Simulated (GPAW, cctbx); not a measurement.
# How far are the atoms of W4N3 from free atoms?

Aim: compute the bonding part of the density of W4N3, find which reflections carry it, and see how it biases an ordinary refinement.

The cell comes from substitution in a known structure type and wasn't matched to any measured phase. All numbers below are calculated.

## 1. Relax the structure

The density hangs on the geometry, so cell and atoms are relaxed first, with the symmetry held. The cutoff is set higher than for the density because stress converges slowly with plane waves.

Settings: GPAW 26.7.0, PBE, 900 eV, 3×3×3 k-points, Fermi–Dirac width 0.05 eV, BFGS to 0.03 eV/Å.

```text
cell
1.0
     4.546000000    0.000000000    0.000000000
     0.000000000    4.546000000    0.000000000
     0.000000000    0.000000000    4.546000000
W N
4 3
Direct
0.500000000 0.500000000 0.500000000
0.500000000 0.000000000 0.000000000
0.000000000 0.000000000 0.500000000
0.000000000 0.500000000 0.000000000
0.000000000 0.500000000 0.500000000
0.500000000 0.500000000 0.000000000
0.500000000 0.000000000 0.500000000
```

```console
$ OMP_NUM_THREADS=1 mpirun -n 4 gpaw python run.py > gpaw.log
```

```text
BFGS:    0      -68.601045        3.613215
BFGS:    1      -69.132798        3.269945
BFGS:    2      -70.352811        2.133398
BFGS:    3      -71.011389        0.773576
BFGS:    4      -71.096018        0.108573
BFGS:    5      -71.097872        0.003907
cell  4.2773 4.2773 4.2773  90.00 90.00 90.00
volume 78.256 A^3, largest force 0.000 eV/A, largest stress 0.06 GPa
```

The cell moved far, while the k-mesh and basis were chosen for the start, so the final shape may be somewhat biased.

After 5 steps the volume has changed by -16.7 % and the energy by -2.497 eV; the largest stress left is 0.06 GPa. It took 31 s on 4 cores of AMD EPYC 9R14 (Zen 4) (shared host), peak memory 1.1 GiB.

Relaxed structure: Pm-3m (no. 221), a = 4.2773 Å, b = 4.2773 Å, c = 4.2773 Å, α = 90.00°, β = 90.00°, γ = 90.00°.

```csv
atom,mult.,x,y,z
W1,1,1/2,1/2,1/2
W2,3,1/2,0,0
N1,3,0,1/2,1/2
```

## 2. Density and charge transfer

X-rays see the whole electron density, so the PAW density is rebuilt with its core regions. Subtracting spherical free atoms from the same code cancels the cores and leaves the deformation density Δρ, the part due to bonding.

Settings: PBE, 550 eV, 5×5×5 k-points, Fermi–Dirac width 0.05 eV; primitive cell of 7 atoms.

```console
$ OMP_NUM_THREADS=1 mpirun -n 4 gpaw python run.py > gpaw.log
```

```text
|iter:   1|       0s |  -74.415041 | +0.23 |       |
|iter:   2|       0s |  -73.120088 | -1.47 | -1.05 |
|iter:   3|       0s |  -70.159527 | -0.31 | -1.10 |
...
|iter:   9|       3s |  -70.092145c| -6.05 | -3.93 |
|iter:  10|       3s |  -70.092122c| -6.86 | -4.30c|
|iter:  11|       3s |  -70.092118c| -7.58c| -5.17c|
```

```text
grid (48, 48, 48)  electrons 317.000  moved by bonding 1.600 e
deformation density beyond 0.5 A of the nuclei: max 0.152, min -0.220 e/A^3
atom        x       y       z   Voronoi charge  moment
W 1    0.5000  0.5000  0.5000      0.402       0.00
W 2    0.5000  0.0000  0.0000      0.215       0.00
W 3    0.0000  0.0000  0.5000      0.215       0.00
W 4    0.0000  0.5000  0.0000      0.215       0.00
N 5    0.0000  0.5000  0.5000     -0.349       0.00
N 6    0.5000  0.5000  0.0000     -0.349       0.00
N 7    0.5000  0.0000  0.5000     -0.349       0.00
mean inner potential of superposed free atoms 34.381 V
total magnetic moment 0.000 muB
```

Deformation density in a plane through the shortest contact of the W atom at the origin, in 0.01 e/Å³ (clipped at ±99); x from -1.6 to 3.7 Å, y from 2.4 down to -2.4 Å:

```text
 -7 -11   6  12   .   .  11   6 -11  -7   .   .  -6 -11   6  11
-12 -13   7  14   .   .  14   7 -13 -12   .   . -12 -13   7  14
 -5  -7   3   8  12  12   8   3  -7  -5 -10 -11  -5  -7   3   8
 -6  -3  -1   2   5   5   2  -1  -3  -6 -11 -11  -6  -3  -1   2
  5   0  -3  -6 -14 -14  -6  -3   0   5   9   9   5   0  -3  -6
  9   5  -8  -1   .   .  -1  -8   5   9   .   .   9   5  -7  -2
 14   7 -14 -21   .   . -21 -14   7  14   .   .  14   7 -14 -21
  9   5  -8  -1   .   .  -1  -8   5   9   .   .   9   5  -7  -2
  5   0  -3  -6 -14 -14  -6  -3   0   5   9   9   5   0  -3  -6
 -6  -3  -1   2   5   5   2  -1  -3  -6 -11 -11  -6  -3  -1   2
 -5  -7   3   8  12  12   8   3  -7  -5 -10 -11  -5  -7   3   8
-12 -13   7  14   .   .  14   7 -13 -12   .   . -12 -13   7  14
 -7 -11   6  12   .   .  11   6 -11  -7   .   .  -6 -11   6  11
```

Atoms in or within 0.15 Å of the plane: W (0.0, 0.0), W (2.1, 2.1), W (2.1, -2.1), N (2.1, 0.0), N (0.0, 2.1), N (0.0, -2.1) Å. Dots mark points within about 0.45 Å of a nucleus; large values next to them are atomic features.

N gains most (-0.35 e) and W loses most (+0.26 e), in averages over each element's sites, as electronegativity suggests. Such charges fall far short of formal ones, since overlapping free atoms already put density on their neighbours. Along the shortest contact from the W atom at the map's origin, W–N at 2.14 Å, Δρ is -0.03 e/Å³ at the midpoint and highest, +0.14, 1.59 Å from W (points within 0.5 Å of a nucleus left out): density leaves the middle of this contact. At the midpoints of other shortest contacts it is -0.02 (W–W, 3.02 Å) e/Å³. Point values carry grid noise of about 0.01 e/Å³. The run needed 11 iterations, 11 s.

## 3. From the density to structure factors

The Fourier components of Δρ, added to those of the free atoms, give the static X-ray structure factors; the Mott–Bethe relation turns them into the Fourier components V of the potential that fast electrons feel.

```text
static structure factors of the conventional cell: F in electrons, V (Mott-Bethe) in volts
   h  k  l      d  |F| table  |F| free   |F| DFT   change   |V| free  |V| DFT  change %
   0  1  0  4.2773     5.928     5.895     5.846   -0.049     1.184    1.237      4.4
   0  1  1  3.0245     5.129     5.100     5.189    0.089     1.018    0.971     -4.7
   1  1  1  2.4695   235.692   235.467   234.428   -1.040    14.121   14.492      2.6
   0  2  0  2.1387   252.556   252.114   252.330    0.215    17.383   17.325     -0.3
   0  2  1  1.9129     3.672     3.669     3.905    0.237     0.714    0.663     -7.1
   1  2  1  1.7462     3.370     3.370     3.574    0.204     0.648    0.612     -5.6
   0  2  2  1.5123   222.950   222.557   222.693    0.136    12.651   12.632     -0.1
   1  2  2  1.4258     2.746     2.750     2.793    0.044     0.506    0.501     -1.0
   0  3  0  1.4258     2.746     2.750     2.617   -0.133     0.506    0.522      3.1
   0  3  1  1.3526     2.599     2.604     2.558   -0.046     0.471    0.476      1.1
   1  3  1  1.2897   192.323   192.105   192.279    0.174     8.075    8.058     -0.2
   2  2  2  1.2348   202.687   202.561   202.719    0.158    10.219   10.205     -0.1
   0  3  2  1.1863     2.272     2.281     2.182   -0.100     0.389    0.397      2.1
   1  3  2  1.1432     2.190     2.201     2.146   -0.055     0.367    0.372      1.2
```

The largest X-ray change is -1.04 e on 111, 0.4 % of |F|. For electrons V goes as (Z − F)/g², and among components above 0.1 V the largest relative change is this: |V| of 021 moves by -7.1 % (0.71 to 0.66 V) against +6.5 % in |F|. The tabulated Hartree–Fock atoms differ from the free DFT atoms by up to 0.44 e, so the choice of reference atom matters too.

## 4. Which functional?

The same geometry is run with other functionals, to see whether the bonding signal is larger than the spread between approximations. Free atoms are LDA for LDA and PBE otherwise. Any other changed setting is in the row's label.

```
 run  ΔF 111 (e)  ΔF 021 (e)  ΔF 020 (e)  q(N) (e)  moved (e)  time
 PBE      -1.040      +0.237      +0.215    -0.349      1.600  11 s
 LDA      -1.016      +0.231      +0.215    -0.340      1.552  10 s
RPBE      -1.038      +0.236      +0.218    -0.352      1.619  11 s
```

At the base's settings ΔF(111) spans -1.040 to -1.016 e, a spread of 2 % of the PBE value; over the three listed reflections the spread is at most 3 %, so sign and size hold across the functionals. Times are from shared hosts.

## 5. Refining ordinary atoms against data with bonding

Routine crystallography fits spherical atoms. To see the bias, intensities are simulated from tabulated atoms plus the DFT change ΔF, so that bonding alone can misfit (2600 reflections of the full sphere, merged to the counts below, to 0.5 Å, 1 % proportional noise plus counting noise, assumed isotropic U as listed, Δρ smeared by the mean U) and refined with cctbx over different ranges.

| range | data | R1 | GooF | U W1 (true 0.0041) | U W2 (true 0.0041) | U N1 (true 0.0087) | largest shift (Å) | Δρ max, min (e/Å³) |
| --- | --- | --- | --- | --- | --- | --- | --- | --- |
| all data | 95 | 0.0030 | 1.02 | 0.0041 | 0.0041 | 0.0090 | 0.0000 | 0.54, -0.41 |
| low resolution, d > 0.84 | 26 | 0.0031 | 1.31 | 0.0041 | 0.0041 | 0.0102 | 0.0000 | 0.29, -0.19 |
| high order, d < 0.75 | 61 | 0.0028 | 0.91 | 0.0041 | 0.0041 | 0.0088 | 0.0000 | 0.39, -0.31 |
| occupancies free, d > 0.7 | 42 | 0.0024 | 1.07 | 0.0041 | 0.0042 | 0.0111 | 0.0000 | 0.27, -0.26 |

With all data GooF is 1.02, diluted by the many high-angle data; the misfit shows at low resolution; the top residual peak lies 2.14 Å from W and 2.14 Å from W. No U is off by more than 3 s.u. at low resolution. Symmetry fixes every coordinate, so the shifts are zero by construction. With W1 held at 1 and the scale free, the other occupancies refine to W2 1.000(0.001) and N1 1.033(0.015), within three s.u. of full.

## 6. Answer

Bonding moves 1.60 e in the primitive cell of W4N3 and changes the structure factors of the conventional cell in the table above by at most 1.04 e (111, 0.4 %), and among reflections above 2 % of the strongest by up to 1.7 % (011). The shortest bond, W–N, has Δρ = -0.03 e/Å³ at its midpoint, a depletion. At the base's settings ΔF(111) spans -1.040 to -1.016 e, a spread of 2 % of the PBE value; over the three listed reflections the spread is at most 3 %, so sign and size hold across the functionals. With all data GooF is 1.02, diluted by the many high-angle data. Limits: static density, frozen cores, no spin–orbit coupling.

[Outputs are excerpts: Python notices, other lines and further rows are left out; steps that failed or that the build refused (PBEsol, TPSS) are not shown.]

[Logs are printed without paths, hosts, clocks, repeated set-up lines and the standing remarks that a program may print on its own settings, such as how far it seeks lower states.]
